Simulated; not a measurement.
# 2H-VS2 monolayer in a perpendicular field, part 2 of 4

What dipole does a perpendicular field induce in the 2H-VS2 monolayer, and does the gap follow? A positive field points along +c.

Plane-wave DFT, PBE+U-D4, built-in PAW.

So far. Step 2 (Relaxation): The lattice constant a goes from 3.170 to 3.172 Å.

**3. Atoms held, field 0**

A sawtooth potential applies the field, turning back in the middle of the vacuum. With the dipole correction the typed value is the field outside the slab. The induced dipole is small, so the SCF threshold is tight.

The cell differs from the one that the last finished run ended in (c 37.448 → 20.985 Å).

Input file input.yaml:

```yaml
crystal:
  lattice:
    - [3.1715954031, 0.0, 0.0]
    - [-1.5857977015, 2.7466821896, 0.0]
    - [0.0, 0.0, 20.9854589814]
  atoms:
    - { symbol: S, position: [0.3333333333, 0.6666666667, 0.4288683897], spin: -0.1 }
    - { symbol: V, position: [0.0, 0.0, 0.5], spin: 1.01 }
    - { symbol: S, position: [0.3333333333, 0.6666666667, 0.5711316103], spin: -0.1 }
magnetization:
  spin_polarized: true
kpoints:
  mp_grid: { grid: [18, 18, 1] }
  band_path:
    path: [[0, 0, 0], [0.5, 0, 0], [0.33333333, 0.33333333, 0], [0, 0, 0]]
    npoints: 16
hamiltonian:
  xc: pbe
  dispersion: d4
  hubbard: { sites: [{ species: V, l: d, u_eff: 2.0 }] }
scf:
  occupations: { method: fermi_dirac, width: 0.05 }
  convergence: { dr2_threshold: 1.0e-10 }
efield:
  axis: 3
  dipole_correction: true
  ramp_position: 0.97
  ramp_width: 0.06
  amplitude: 0
output:
  dos: { projected: true, e_range: [-6, 5] }
  bader: true
  write_potential: true
  write_density: true
  volumetric_format: npy
  elf: true
```

Run with:

```
dft run input.yaml --threads 2 --pin off --max-ram 3072MiB --backend cpu --events-out ev --progress --plain --runs-dir out
```

Numbers of over 12 decimals in the logs are rounded to 6 here.

Log:

```text
[...]
Crystal: 3 atoms, lattice volume = 182.812 Å³
Basis set: ecut = 420 eV, 3551 PW (Γ)
Bands: 18, of which v1, the nominal top of the filled ones, is band 13 counted from 1 (12 counted from 0)
Symmetry: 6 space group operations
k-points: 37 of 324 (time reversal used)
[...]
Starting moments: Σ|m| = 1.21 μB on 3 of 3 sites
[...]
SCF iter   1: F=—  HF=-4718.280122 eV  |F-HF|=—  |Δ(HF+E_count)|=         —  Δρ=2.16e-2 (↑2.16e-2 ↓1.63e-2)  dr2=2.79e0  dr2_m=5.46e-2  M=0.846 μB ∫|m|=1.134 μB  β_m=0.30  ethr=3.10e-3  p=0.000 e·Å  D=1.81e-14 V/Å  ΔV_dip=-0.00 eV  dr2_dipole=1.09e-9  V_vac-E_F(+/−)=7.06/7.06 eV  ⟨swp⟩=10.2  Hψ=9657  notcnv=0
efield: sawtooth ramp at fractional position 0.9700 (set: `efield.ramp_position`, or a place that a band, a saddle search or an elastic batch's reference lends), width 0.0600; the density the first Hamiltonian is built on has a dipole p = 0.000 e·Å; the dipole correction subtracts the counter field D = 1.81e-14 V/Å, which shifts the + side's vacuum level by -0.00 eV against the − side's; the planar-averaged density in the ramp window peaks in size at 1.3e-6 e/Å³
[...]
SCF iter   2: F=—  HF=-4717.941743 eV  |F-HF|=—  |Δ(HF+E_count)|=   3.38e-1  Δρ=9.62e-3 (↑9.54e-3 ↓9.62e-3)  dr2=1.49e0  dr2_m=2.15e-2  M=0.951 μB ∫|m|=1.327 μB  β_m=1.00  ethr=3.10e-3  p=0.000 e·Å  D=1.83e-8 V/Å  ΔV_dip=-0.00 eV  dr2_dipole=6.83e-10  V_vac-E_F(+/−)=7.54/7.54 eV  ⟨swp⟩=3.3  Hψ=3228  notcnv=0  defer=58  κ⁻¹=1.0e0(r=1)
[...]
SCF iter   7: F=—  HF=-4717.823498 eV  |F-HF|=—  |Δ(HF+E_count)|=   5.40e-3  Δρ=2.14e-4 (↑2.00e-4 ↓2.14e-4)  dr2=1.78e-3  dr2_m=5.53e-6  M=1.000 μB ∫|m|=1.528 μB  β_m=1.20  ethr=3.23e-6  p=-0.002 e·Å  D=-2.40e-3 V/Å  ΔV_dip=0.05 eV  dr2_dipole=3.92e-4  V_vac-E_F(+/−)=5.88/5.82 eV  ⟨swp⟩=2.1  Hψ=1785  notcnv=0  defer=48  κ⁻¹=1.0e0(r=1)
density mixer auto → broyden: gapped, with few screened modes (density of states about μ 0.48 of a free-electron gas's, 12 screened modes)
SCF iter   8: F=—  HF=-4717.825865 eV  |F-HF|=—  |Δ(HF+E_count)|=   2.37e-3  Δρ=4.04e-4 (↑4.04e-4 ↓2.72e-4)  dr2=3.99e-3  dr2_m=1.81e-5  M=1.000 μB ∫|m|=1.533 μB  β_m=1.20  ethr=3.23e-6  p=0.004 e·Å  D=3.48e-3 V/Å  ΔV_dip=-0.07 eV  dr2_dipole=8.22e-4  V_vac-E_F(+/−)=5.84/5.91 eV  ⟨swp⟩=2.2  Hψ=1749  notcnv=0  defer=48  κ⁻¹=4.5e-2(r=2)
[...]
SCF iter  21: F=-4717.829779 eV  HF=-4717.829779 eV  |F-HF|=2.09e-11  |Δ(HF+E_count)|=  2.13e-10  Δρ=4.37e-8 (↑4.37e-8 ↓3.43e-8)  dr2=3.62e-12  dr2_m=8.48e-13  M=1.000 μB ∫|m|=1.537 μB  ethr=1.00e-12  p=0.000 e·Å  D=1.37e-8 V/Å  ΔV_dip=-0.00 eV  dr2_dipole=3.92e-14  V_vac-E_F(+/−)=5.90/5.90 eV  ⟨swp⟩=2.0  Hψ=2553  notcnv=0
SCF 1 converged in 21 iterations: F = -4717.829779 eV  dr2 = 3.62e-12
[...]
Symmetry: 2 space group operations
k-points: 91 of 324 (time reversal used)
[...]
SCF iter   1: F=—  HF=-4717.559665 eV  |F-HF|=—  |Δ(HF+E_count)|=         —  Δρ=5.43e-3 (↑5.43e-3 ↓2.10e-6)  dr2=1.26e-2  dr2_m=1.24e-2  M=1.000 μB ∫|m|=1.505 μB  ethr=4.00e-6  p=0.000 e·Å  D=1.37e-8 V/Å  ΔV_dip=-0.00 eV  dr2_dipole=4.85e-14  V_vac-E_F(+/−)=5.91/5.91 eV  ⟨swp⟩=1.1  Hψ=33319  notcnv=0
efield: sawtooth ramp at fractional position 0.9700 (kept from the solve that this one continues, or follows in the run), width 0.0600; the density the first Hamiltonian is built on has a dipole p = 0.000 e·Å; the dipole correction subtracts the counter field D = 1.37e-8 V/Å, which shifts the + side's vacuum level by -0.00 eV against the − side's; the planar-averaged density in the ramp window peaks in size at 1.4e-6 e/Å³
[...]
SCF iter   2: F=—  HF=-4717.829353 eV  |F-HF|=—  |Δ(HF+E_count)|=         —  Δρ=3.19e-4 (↑3.19e-4 ↓9.03e-5)  dr2=1.28e-4  dr2_m=3.76e-5  M=1.000 μB ∫|m|=1.534 μB  ethr=4.00e-6  p=-0.000 e·Å  D=-1.30e-6 V/Å  ΔV_dip=0.00 eV  dr2_dipole=8.28e-11  V_vac-E_F(+/−)=5.90/5.90 eV  ⟨swp⟩=1.3  Hψ=19997  notcnv=0
[...]
SCF iter   7: F=-4717.829779 eV  HF=-4717.829779 eV  |F-HF|=1.91e-11  |Δ(HF+E_count)|=  1.82e-12  Δρ=5.74e-8 (↑5.74e-8 ↓3.48e-8)  dr2=2.61e-11  dr2_m=1.66e-12  M=1.000 μB ∫|m|=1.537 μB  ethr=1.00e-12  p=0.000 e·Å  D=1.36e-7 V/Å  ΔV_dip=-0.00 eV  dr2_dipole=1.30e-12  V_vac-E_F(+/−)=5.90/5.90 eV  ⟨swp⟩=1.1  Hψ=10137  notcnv=0
SCF 2 converged in 7 iterations: F = -4717.829779 eV  dr2 = 2.61e-11
SCF iter   1: F=—  HF=-4717.559443 eV  |F-HF|=—  |Δ(HF+E_count)|=         —  Δρ=5.41e-3 (↑5.41e-3 ↓2.10e-6)  dr2=1.23e-2  dr2_m=1.23e-2  M=1.000 μB ∫|m|=1.507 μB  ethr=4.00e-6  p=0.000 e·Å  D=1.37e-8 V/Å  ΔV_dip=-0.00 eV  dr2_dipole=4.40e-14  V_vac-E_F(+/−)=5.94/5.94 eV  ⟨swp⟩=1.1  Hψ=33316  notcnv=0
[...]
SCF iter   7: F=-4717.829779 eV  HF=-4717.829779 eV  |F-HF|=4.55e-12  |Δ(HF+E_count)|=  9.09e-13  Δρ=4.74e-8 (↑4.74e-8 ↓3.74e-8)  dr2=1.56e-11  dr2_m=8.59e-13  M=1.000 μB ∫|m|=1.537 μB  ethr=1.00e-12  p=-0.000 e·Å  D=-3.96e-10 V/Å  ΔV_dip=0.00 eV  dr2_dipole=4.72e-14  V_vac-E_F(+/−)=5.90/5.90 eV  ⟨swp⟩=1.1  Hψ=9720  notcnv=0
SCF 3 converged in 7 iterations: F = -4717.829779 eV  dr2 = 1.56e-11
an SCF from another whole filling of 1 corrected shell (1 electron), with 4 of the crystal's symmetry operations given up (91 k-points in place of 37), reached no lower state that the run goes on to. This is no proof of a minimum. Whole fillings of corrected shells: 2 of 2 tried, 0 with no close
[...]
this state was not tested for a lower state beside it, because the mixer in use, unlike msr1, does not test its closes by its own steps (another_mixer; see scf.mixing.algorithm and scf.lower_state_search)
NSCF: frozen V_eff on 49 k-points
[...]
SCF converged after 21 iterations
Magnetization: 1.0000 μB (13.0000 up, 12.0000 down)
Absolute magnetization: 1.5367 μB (∫|ρ↑−ρ↓|, with the PAW one-centre terms)
[...]
Per-site moments (μB) at R_I (Å): [(-0.102577, 0.974517), (1.005179, 0.974517), (-0.102577, 0.974517)]
Free energy (F): -4717.829779 eV
[...]
Internal energy: -4717.829751 eV  (E = F + TS)
E sigma→0 (E₀):  -4717.829765 eV
Entropy (-TS):   -0.000028 eV (-0.009 meV/atom)
Fermi energy:    -1.711896 eV
Dipole field:    D = -0.000000 V/Å  (p = -0.000000 e·Å, saw-weighted, corrected)
Work function:   Φ+ = 5.9002 eV   Φ− = 5.9003 eV
Levels:          The Fermi level and band energies are counted from a zero that moves with the ramp; work functions are not
[...]
--- Band table (eV; the first three rows and the last of 74) ---
  k-point 0 ↑: bands = [... 9 lower, -3.2607, -2.9443, -2.9443, -2.0610, 0.7223, 0.7223, 0.8112, 0.8112, ... 1 higher]
  k-point 1 ↑: bands = [... 9 lower, -3.4298, -3.0035, -2.8278, -2.0799, 0.6138, 0.6585, 0.7451, 0.7679, ... 1 higher]
  k-point 2 ↑: bands = [... 9 lower, -3.7334, -3.1640, -2.7098, -2.1466, 0.3091, 0.3913, 0.5640, 0.8876, ... 1 higher]
  k-point 36 ↓: bands = [... 9 lower, -4.9721, -4.8394, -3.1587, -0.5181, 0.8972, 1.0461, 1.5792, 2.2065, ... 1 higher]
Occupation matrices written to <dir>
--- Bader charges: 3 sites ---
  site symbol  charge [e]  shift [e]    m [muB]
     0      S     -0.7259     0.0011    -0.0723
     1      V      1.4517     0.0021     1.1445
     2      S     -0.7259     0.0011    -0.0723
  estimated error of the sums over rays = 7.3e-4 e
```

Run time: 4.4 min. Hardware: 2 threads of Arm Neoverse V1, shared host; peak memory 1.4 GiB.

Numbers from this step:

| Property | Result |
| --- | --- |
| dipole along the normal | -2.68e-7 e·Å |
| gap along the path | 0.6609 eV |
| ionisation energy, upper face | 6.249 eV |
| electron affinity, upper face | 5.588 eV |
| gap, the smaller of path and mesh | 0.6609 eV |

Running mean over a fixed 2.8 Å (it still follows the layers) of the planar mean; the ramp of the sawtooth is left out. Electron's electrostatic potential energy less the Fermi level against z:

```tsv
z (Å)	electron's electrostatic potential energy less the Fermi level (eV)
2.91	5.90
3.35	5.90
3.79	5.90
4.08	5.90
4.52	5.90
4.95	5.90
5.39	5.89
5.83	5.88
6.12	5.85
6.56	5.69
7.00	5.06
7.43	3.37
7.87	1.22
8.31	-0.772
8.60	-2.07
9.04	-4.37
9.47	-6.57
9.91	-7.66
10.35	-7.72
10.64	-7.72
11.08	-7.66
11.51	-6.57
11.95	-4.37
12.39	-2.07
12.68	-0.772
13.12	1.22
13.55	3.37
13.99	5.06
14.43	5.69
14.86	5.85
15.16	5.88
15.59	5.89
16.03	5.90
16.47	5.90
16.91	5.90
17.20	5.90
17.63	5.90
18.07	5.90
```

The density of states has structure finer than the step of the table below, so its rows give means over 0.25 eV, whole bins alone (the curve runs from -6 to 2.3 eV). Peaks (eV: height): total -4.650: 5.11, -4.590: 4.95, -3.490: 5.23, -3.440: 4.88, -1.480: 4.97, -1.310: 7.84, -0.950: 6.74; up -4.650: 3.70, -3.850: 3.96, -1.480: 3.28, -1.370: 2.43, -0.950: 5.34, 1.170: 4.24, 2.270: 2.54; down -4.590: 3.84, -3.490: 3.97, -3.440: 4.27, -2.360: 1.86, -1.310: 6.28, -0.900: 2.11, 0.780: 2.32.

The density of states by energy, zero at the Fermi level of the run, which the smearing sets inside the gap; means over each step; values in states/eV a cell:

```tsv
energy (eV)	total	up	down
-5.75	0.338	0.327	0.0107
-5.50	1.04	0.625	0.411
-5.25	1.45	0.963	0.484
-5.00	2.05	1.20	0.850
-4.75	2.71	1.56	1.14
-4.50	3.08	0.857	2.23
-4.25	1.19	0.509	0.685
-4.00	1.97	1.53	0.442
-3.75	3.46	2.23	1.23
-3.50	3.10	0.636	2.47
-3.25	1.19	0.600	0.595
-3.00	2.51	1.46	1.05
-2.75	2.81	1.68	1.13
-2.50	2.70	1.36	1.34
-2.25	2.58	1.30	1.28
-2.00	2.49	1.53	0.968
-1.75	1.90	0.963	0.940
-1.50	3.82	2.06	1.76
-1.25	4.85	1.45	3.40
-1.00	4.27	2.89	1.37
-0.75	1.55	1.42	0.131
-0.50	0.801	0.801	0
-0.25	0.0333	0.0333	0
0.00	0	0	0
0.25	0.0366	0.0366	0
0.50	1.14	0.402	0.738
0.75	2.71	1.06	1.64
1.00	2.35	1.40	0.949
1.25	2.95	2.57	0.387
1.50	1.39	1.12	0.267
1.75	0.806	0.806	0
2.00	1.43	1.43	0
```

Projected DOS per atom over height of the atomic layer and energy from the Fermi level. Layers: S V S from below.

Values in states/eV, 22 rows by 3 columns, each cell a mean:
```
0.33 0.77 0.33
0.20 0.53 0.20
0.35 1.56 0.35
0.22 2.19 0.22
0.10 1.38 0.10
0.00 0.03 0.00
0.00 0.02 0.00
0.10 0.70 0.10
0.92 1.47 0.92
1.91 1.10 1.91
0.76 0.72 0.76
0.71 0.93 0.71
0.83 1.06 0.83
0.90 0.82 0.90
0.65 0.36 0.65
1.18 0.59 1.18
0.98 0.61 0.98
0.66 0.35 0.66
1.09 0.67 1.09
0.70 0.46 0.70
0.43 0.25 0.43
0.09 0.05 0.09
```
Columns: height of the atomic layer (Å) from 9 to 12.0; rows upwards: energy from the Fermi level (eV) from -5.96 to 2.23.

Projected DOS per atom, spin up over height of the atomic layer and energy from the Fermi level. Layers: S V S from below.

Ten even steps from '0' (0.00 states/eV) to '9' (1.32 states/eV), each cell a mean:
```
252
131
292
191
030
000
000
050
393
535
333
242
242
343
212
212
535
101
323
323
111
000
```
Columns: height of the atomic layer (Å) from 9 to 12.0; rows upwards: energy from the Fermi level (eV) from -5.96 to 2.23.

Projected DOS per atom, spin down over height of the atomic layer and energy from the Fermi level. Layers: S V S from below.

Values in states/eV, 22 rows by 3 columns, each cell a mean:
```
0.00 0.00 0.00
0.00 0.05 0.00
0.03 0.29 0.03
0.06 1.00 0.06
0.07 0.88 0.07
0.00 0.00 0.00
0.00 0.00 0.00
0.00 0.00 0.00
0.39 0.15 0.39
1.24 0.68 1.24
0.35 0.25 0.35
0.35 0.30 0.35
0.46 0.44 0.46
0.42 0.24 0.42
0.33 0.13 0.33
0.86 0.33 0.86
0.24 0.09 0.24
0.45 0.23 0.45
0.62 0.30 0.62
0.30 0.14 0.30
0.17 0.08 0.17
0.01 0.00 0.01
```
Columns: height of the atomic layer (Å) from 9 to 12.0; rows upwards: energy from the Fermi level (eV) from -5.96 to 2.23.

Deep bands are left out, so band numbers here count from the lowest band kept and differ from the log's. Electronic bands along the path, in eV, zero at the Fermi level of the run, which the smearing sets inside the gap; # counts the bands kept:

```tsv
point	up #6	up #7	up #8	up #9	down #4	down #5	down #6	down #7
Γ	-1.23	-0.35	2.43	2.43	-1.50	-0.83	-0.83	1.58
halfway	-1.19	-0.89	1.30	1.59	-1.73	-1.25	-1.22	0.87
M	-1.14	-1.04	0.82	1.03	-2.36	-1.37	-1.10	0.48
halfway	-1.53	-0.65	0.63	1.40	-2.78	-2.46	-1.38	0.90
K	-1.66	-0.39	0.31	1.81	-3.26	-3.13	-1.45	1.19
halfway	-0.98	-0.94	1.21	1.29	-2.38	-1.67	-0.98	0.82
Γ	-1.23	-0.35	2.43	2.43	-1.50	-0.83	-0.83	1.58
```

Spin density in the ca plane at fractional y = 0.667, with atoms of S within 0.2 Å of it.

Ten even steps from '0' (-0.04 e/Å³) to '9' (0.10 e/Å³), each cell a mean:
```
22222222222222222222233698432222222222222222
22222222222222222222233698432222222222222222
22222222222222222222123466321122222222222222
22222222222222222221001343200022222222222222
22222222222222222232100122101233222222222222
22222222222222222333200122101233222222222222
22222222222222222221001233200022222222222222
22222222222222222221112465321122222222222222
```
Columns run along c (16.0 Å, from fractional 0.08 to 0.85 of the cell), rows up along a (3.2 Å). Atoms in or near the plane, at fractional coordinates: S at (0.43, 0.33), S at (0.57, 0.33).

ELF in the ca plane at fractional y = 0.667, with atoms of S within 0.2 Å of it. It is the smooth field of the valence electrons, not physical close to the nuclei.

Values, 5 rows by 16 columns, each cell a mean:
```
0.00 0.00 0.00 0.00 0.00 0.01 0.09 0.27 0.15 0.15 0.27 0.09 0.01 0.00 0.00 0.00
0.00 0.00 0.00 0.00 0.00 0.09 0.45 0.64 0.30 0.30 0.64 0.45 0.09 0.00 0.00 0.00
0.00 0.00 0.00 0.00 0.03 0.40 0.88 0.60 0.55 0.55 0.60 0.88 0.40 0.03 0.00 0.00
0.00 0.00 0.00 0.00 0.03 0.47 0.91 0.40 0.55 0.55 0.40 0.91 0.47 0.03 0.00 0.00
0.00 0.00 0.00 0.00 0.01 0.19 0.68 0.78 0.43 0.43 0.78 0.68 0.19 0.01 0.00 0.00
```
Columns run along c (16.0 Å, from fractional 0.08 to 0.85 of the cell), rows up along a (3.2 Å). Atoms in or near the plane, at fractional coordinates: S at (0.43, 0.33), S at (0.57, 0.33).

Electrostatic potential energy in the ca plane at fractional y = 0.667, with atoms of S within 0.2 Å of it. With pseudopotentials it is smooth inside the atoms' cores, unlike the true potential.

Values in eV, 5 rows by 16 columns, each cell a mean:
```
  4   4   4   4   4   4   3   0  -9  -9   0   3   4   4   4   4
  4   4   4   4   4   4   2  -6  -6  -6  -6   2   4   4   4   4
  4   4   4   4   4   4  -6 -33  -9  -9 -33  -6   4   4   4   4
  4   4   4   4   4   4  -9 -34 -12 -12 -34  -9   4   4   4   4
  4   4   4   4   4   4   0 -16  -6  -6 -16   0   4   4   4   4
```
Columns run along c (16.0 Å, from fractional 0.08 to 0.85 of the cell; values clipped at the 3rd and 97th percentile), rows up along a (3.2 Å). Atoms in or near the plane, at fractional coordinates: S at (0.43, 0.33), S at (0.57, 0.33).

The gap is 0.66 eV, with the valence edge 6.25 eV and the conduction edge 5.59 eV under the upper vacuum level.

**4. Single point, field 0.1 V/Å**

Edit input.yaml of step 3 so:

```diff
@@ -28,6 +28,4 @@
   ramp_width: 0.06
-  amplitude: 0
+  amplitude: 0.1
 output:
-  dos: { projected: true, e_range: [-6, 5] }
-  bader: true
   write_potential: true
@@ -35,2 +33 @@
   volumetric_format: npy
-  elf: true
```

Log:

```text
[...]
Crystal: 3 atoms, lattice volume = 182.812 Å³
Basis set: ecut = 420 eV, 3551 PW (Γ)
Bands: 18, of which v1, the nominal top of the filled ones, is band 13 counted from 1 (12 counted from 0)
Symmetry: 6 space group operations
k-points: 37 of 324 (time reversal used)
[...]
Starting moments: Σ|m| = 1.21 μB on 3 of 3 sites
[...]
k-point 1 ↑: bands = [... 9 lower, -3.4302, -3.0039, -2.8283, -2.0801, 0.6131, 0.6585, 0.7441, 0.7682, ... 1 higher]
  k-point 2 ↑: bands = [... 9 lower, -3.7338, -3.1644, -2.7103, -2.1468, 0.3084, 0.3911, 0.5636, 0.8873, ... 1 higher]
  k-point 36 ↓: bands = [... 9 lower, -4.9725, -4.8397, -3.1590, -0.5185, 0.8968, 1.0457, 1.5788, 2.2061, ... 1 higher]
Occupation matrices written to <dir>
[key lines of the parts left out:]
SCF converged after 21 iterations
Magnetization: 1.0000 μB (13.0000 up, 12.0000 down)
Free energy (F): -4717.830992 eV
Fermi energy:    -1.712223 eV
Dipole field:    D = 0.024010 V/Å  (p = 0.024257 e·Å, saw-weighted, corrected)
```

It took 5 min on 2 threads; peak memory 1.4 GiB.

The dipole is 0.0243 e·Å, and the gap 0.661 eV.

**5. Atoms held, field -0.1 V/Å**

Edit input.yaml of step 4 so:

```diff
@@ -28,3 +28,3 @@
   ramp_width: 0.06
-  amplitude: 0.1
+  amplitude: -0.1
 output:
```

Log:

```text
[...]
Crystal: 3 atoms, lattice volume = 182.812 Å³
Basis set: ecut = 420 eV, 3551 PW (Γ)
Bands: 18, of which v1, the nominal top of the filled ones, is band 13 counted from 1 (12 counted from 0)
Symmetry: 6 space group operations
k-points: 37 of 324 (time reversal used)
[...]
Starting moments: Σ|m| = 1.21 μB on 3 of 3 sites
[...]
k-point 1 ↑: bands = [... 9 lower, -3.4302, -3.0039, -2.8283, -2.0801, 0.6131, 0.6585, 0.7441, 0.7682, ... 1 higher]
  k-point 2 ↑: bands = [... 9 lower, -3.7338, -3.1644, -2.7103, -2.1468, 0.3084, 0.3911, 0.5636, 0.8873, ... 1 higher]
  k-point 36 ↓: bands = [... 9 lower, -4.9725, -4.8397, -3.1590, -0.5185, 0.8968, 1.0457, 1.5788, 2.2061, ... 1 higher]
Occupation matrices written to <dir>
[key lines of the parts left out:]
SCF converged after 21 iterations
Magnetization: 1.0000 μB (13.0000 up, 12.0000 down)
Free energy (F): -4717.830992 eV
Fermi energy:    -1.712223 eV
Dipole field:    D = -0.024010 V/Å  (p = -0.024257 e·Å, saw-weighted, corrected)
```

Wall time 4.9 min (2 threads); peak memory 1.4 GiB; 9.7 min of CPU time.

The dipole is -0.0243 e·Å, and the gap 0.661 eV.

**6. Single point, field 0.2 V/Å**

Edit input.yaml of step 5 so:

```diff
@@ -28,3 +28,3 @@
   ramp_width: 0.06
-  amplitude: -0.1
+  amplitude: 0.2
 output:
```

Log:

```text
[...]
Crystal: 3 atoms, lattice volume = 182.812 Å³
Basis set: ecut = 420 eV, 3551 PW (Γ)
Bands: 18, of which v1, the nominal top of the filled ones, is band 13 counted from 1 (12 counted from 0)
Symmetry: 6 space group operations
k-points: 37 of 324 (time reversal used)
[...]
Starting moments: Σ|m| = 1.21 μB on 3 of 3 sites
[...]
k-point 1 ↑: bands = [... 9 lower, -3.4316, -3.0051, -2.8297, -2.0809, 0.6108, 0.6585, 0.7412, 0.7688, ... 1 higher]
  k-point 2 ↑: bands = [... 9 lower, -3.7351, -3.1655, -2.7120, -2.1475, 0.3064, 0.3907, 0.5624, 0.8863, ... 1 higher]
  k-point 36 ↓: bands = [... 9 lower, -4.9738, -4.8407, -3.1600, -0.5196, 0.8956, 1.0445, 1.5777, 2.2050, ... 1 higher]
Occupation matrices written to <dir>
[key lines of the parts left out:]
SCF converged after 20 iterations
Magnetization: 1.0000 μB (13.0000 up, 12.0000 down)
Free energy (F): -4717.834630 eV
Fermi energy:    -1.713193 eV
Dipole field:    D = 0.048029 V/Å  (p = 0.048523 e·Å, saw-weighted, corrected)
```

It took 30 s on 2 threads; peak memory 0.62 GiB; 60 s of CPU time.

The dipole is 0.0485 e·Å, and the gap 0.660 eV.

**7. Atoms held, field -0.2 V/Å**

Edit input.yaml of step 6 so:

```diff
@@ -28,3 +28,3 @@
   ramp_width: 0.06
-  amplitude: 0.2
+  amplitude: -0.2
 output:
```

Log:

```text
[...]
Crystal: 3 atoms, lattice volume = 182.812 Å³
Basis set: ecut = 420 eV, 3551 PW (Γ)
Bands: 18, of which v1, the nominal top of the filled ones, is band 13 counted from 1 (12 counted from 0)
Symmetry: 6 space group operations
k-points: 37 of 324 (time reversal used)
[...]
Starting moments: Σ|m| = 1.21 μB on 3 of 3 sites
[...]
k-point 1 ↑: bands = [... 9 lower, -3.4316, -3.0051, -2.8297, -2.0809, 0.6108, 0.6585, 0.7412, 0.7688, ... 1 higher]
  k-point 2 ↑: bands = [... 9 lower, -3.7351, -3.1655, -2.7120, -2.1475, 0.3064, 0.3907, 0.5624, 0.8863, ... 1 higher]
  k-point 36 ↓: bands = [... 9 lower, -4.9738, -4.8407, -3.1600, -0.5196, 0.8956, 1.0445, 1.5777, 2.2050, ... 1 higher]
Occupation matrices written to <dir>
[key lines of the parts left out:]
SCF converged after 20 iterations
Magnetization: 1.0000 μB (13.0000 up, 12.0000 down)
Free energy (F): -4717.834630 eV
Fermi energy:    -1.713193 eV
Dipole field:    D = -0.048029 V/Å  (p = -0.048523 e·Å, saw-weighted, corrected)
```

Wall time 30 s (2 threads); peak memory 0.62 GiB; 60 s of CPU time.

The dipole is -0.0485 e·Å, and the gap 0.660 eV.

(Part 2 of 4 ends here.)

[Logs are printed without paths, hosts, clocks, repeated set-up lines and the standing remarks that a program may print on its own settings, such as how far it seeks lower states.]

[Hosts, paths, dates, database ids (printed as entryN), source tags and the programs' standing remarks are cut or masked in the printed files.]

[Maps of the electrostatic potential energy from the program leave out the sawtooth potential of an applied field or a dipole correction, so their vacuum need not be flat; planar profiles and work functions include it.]
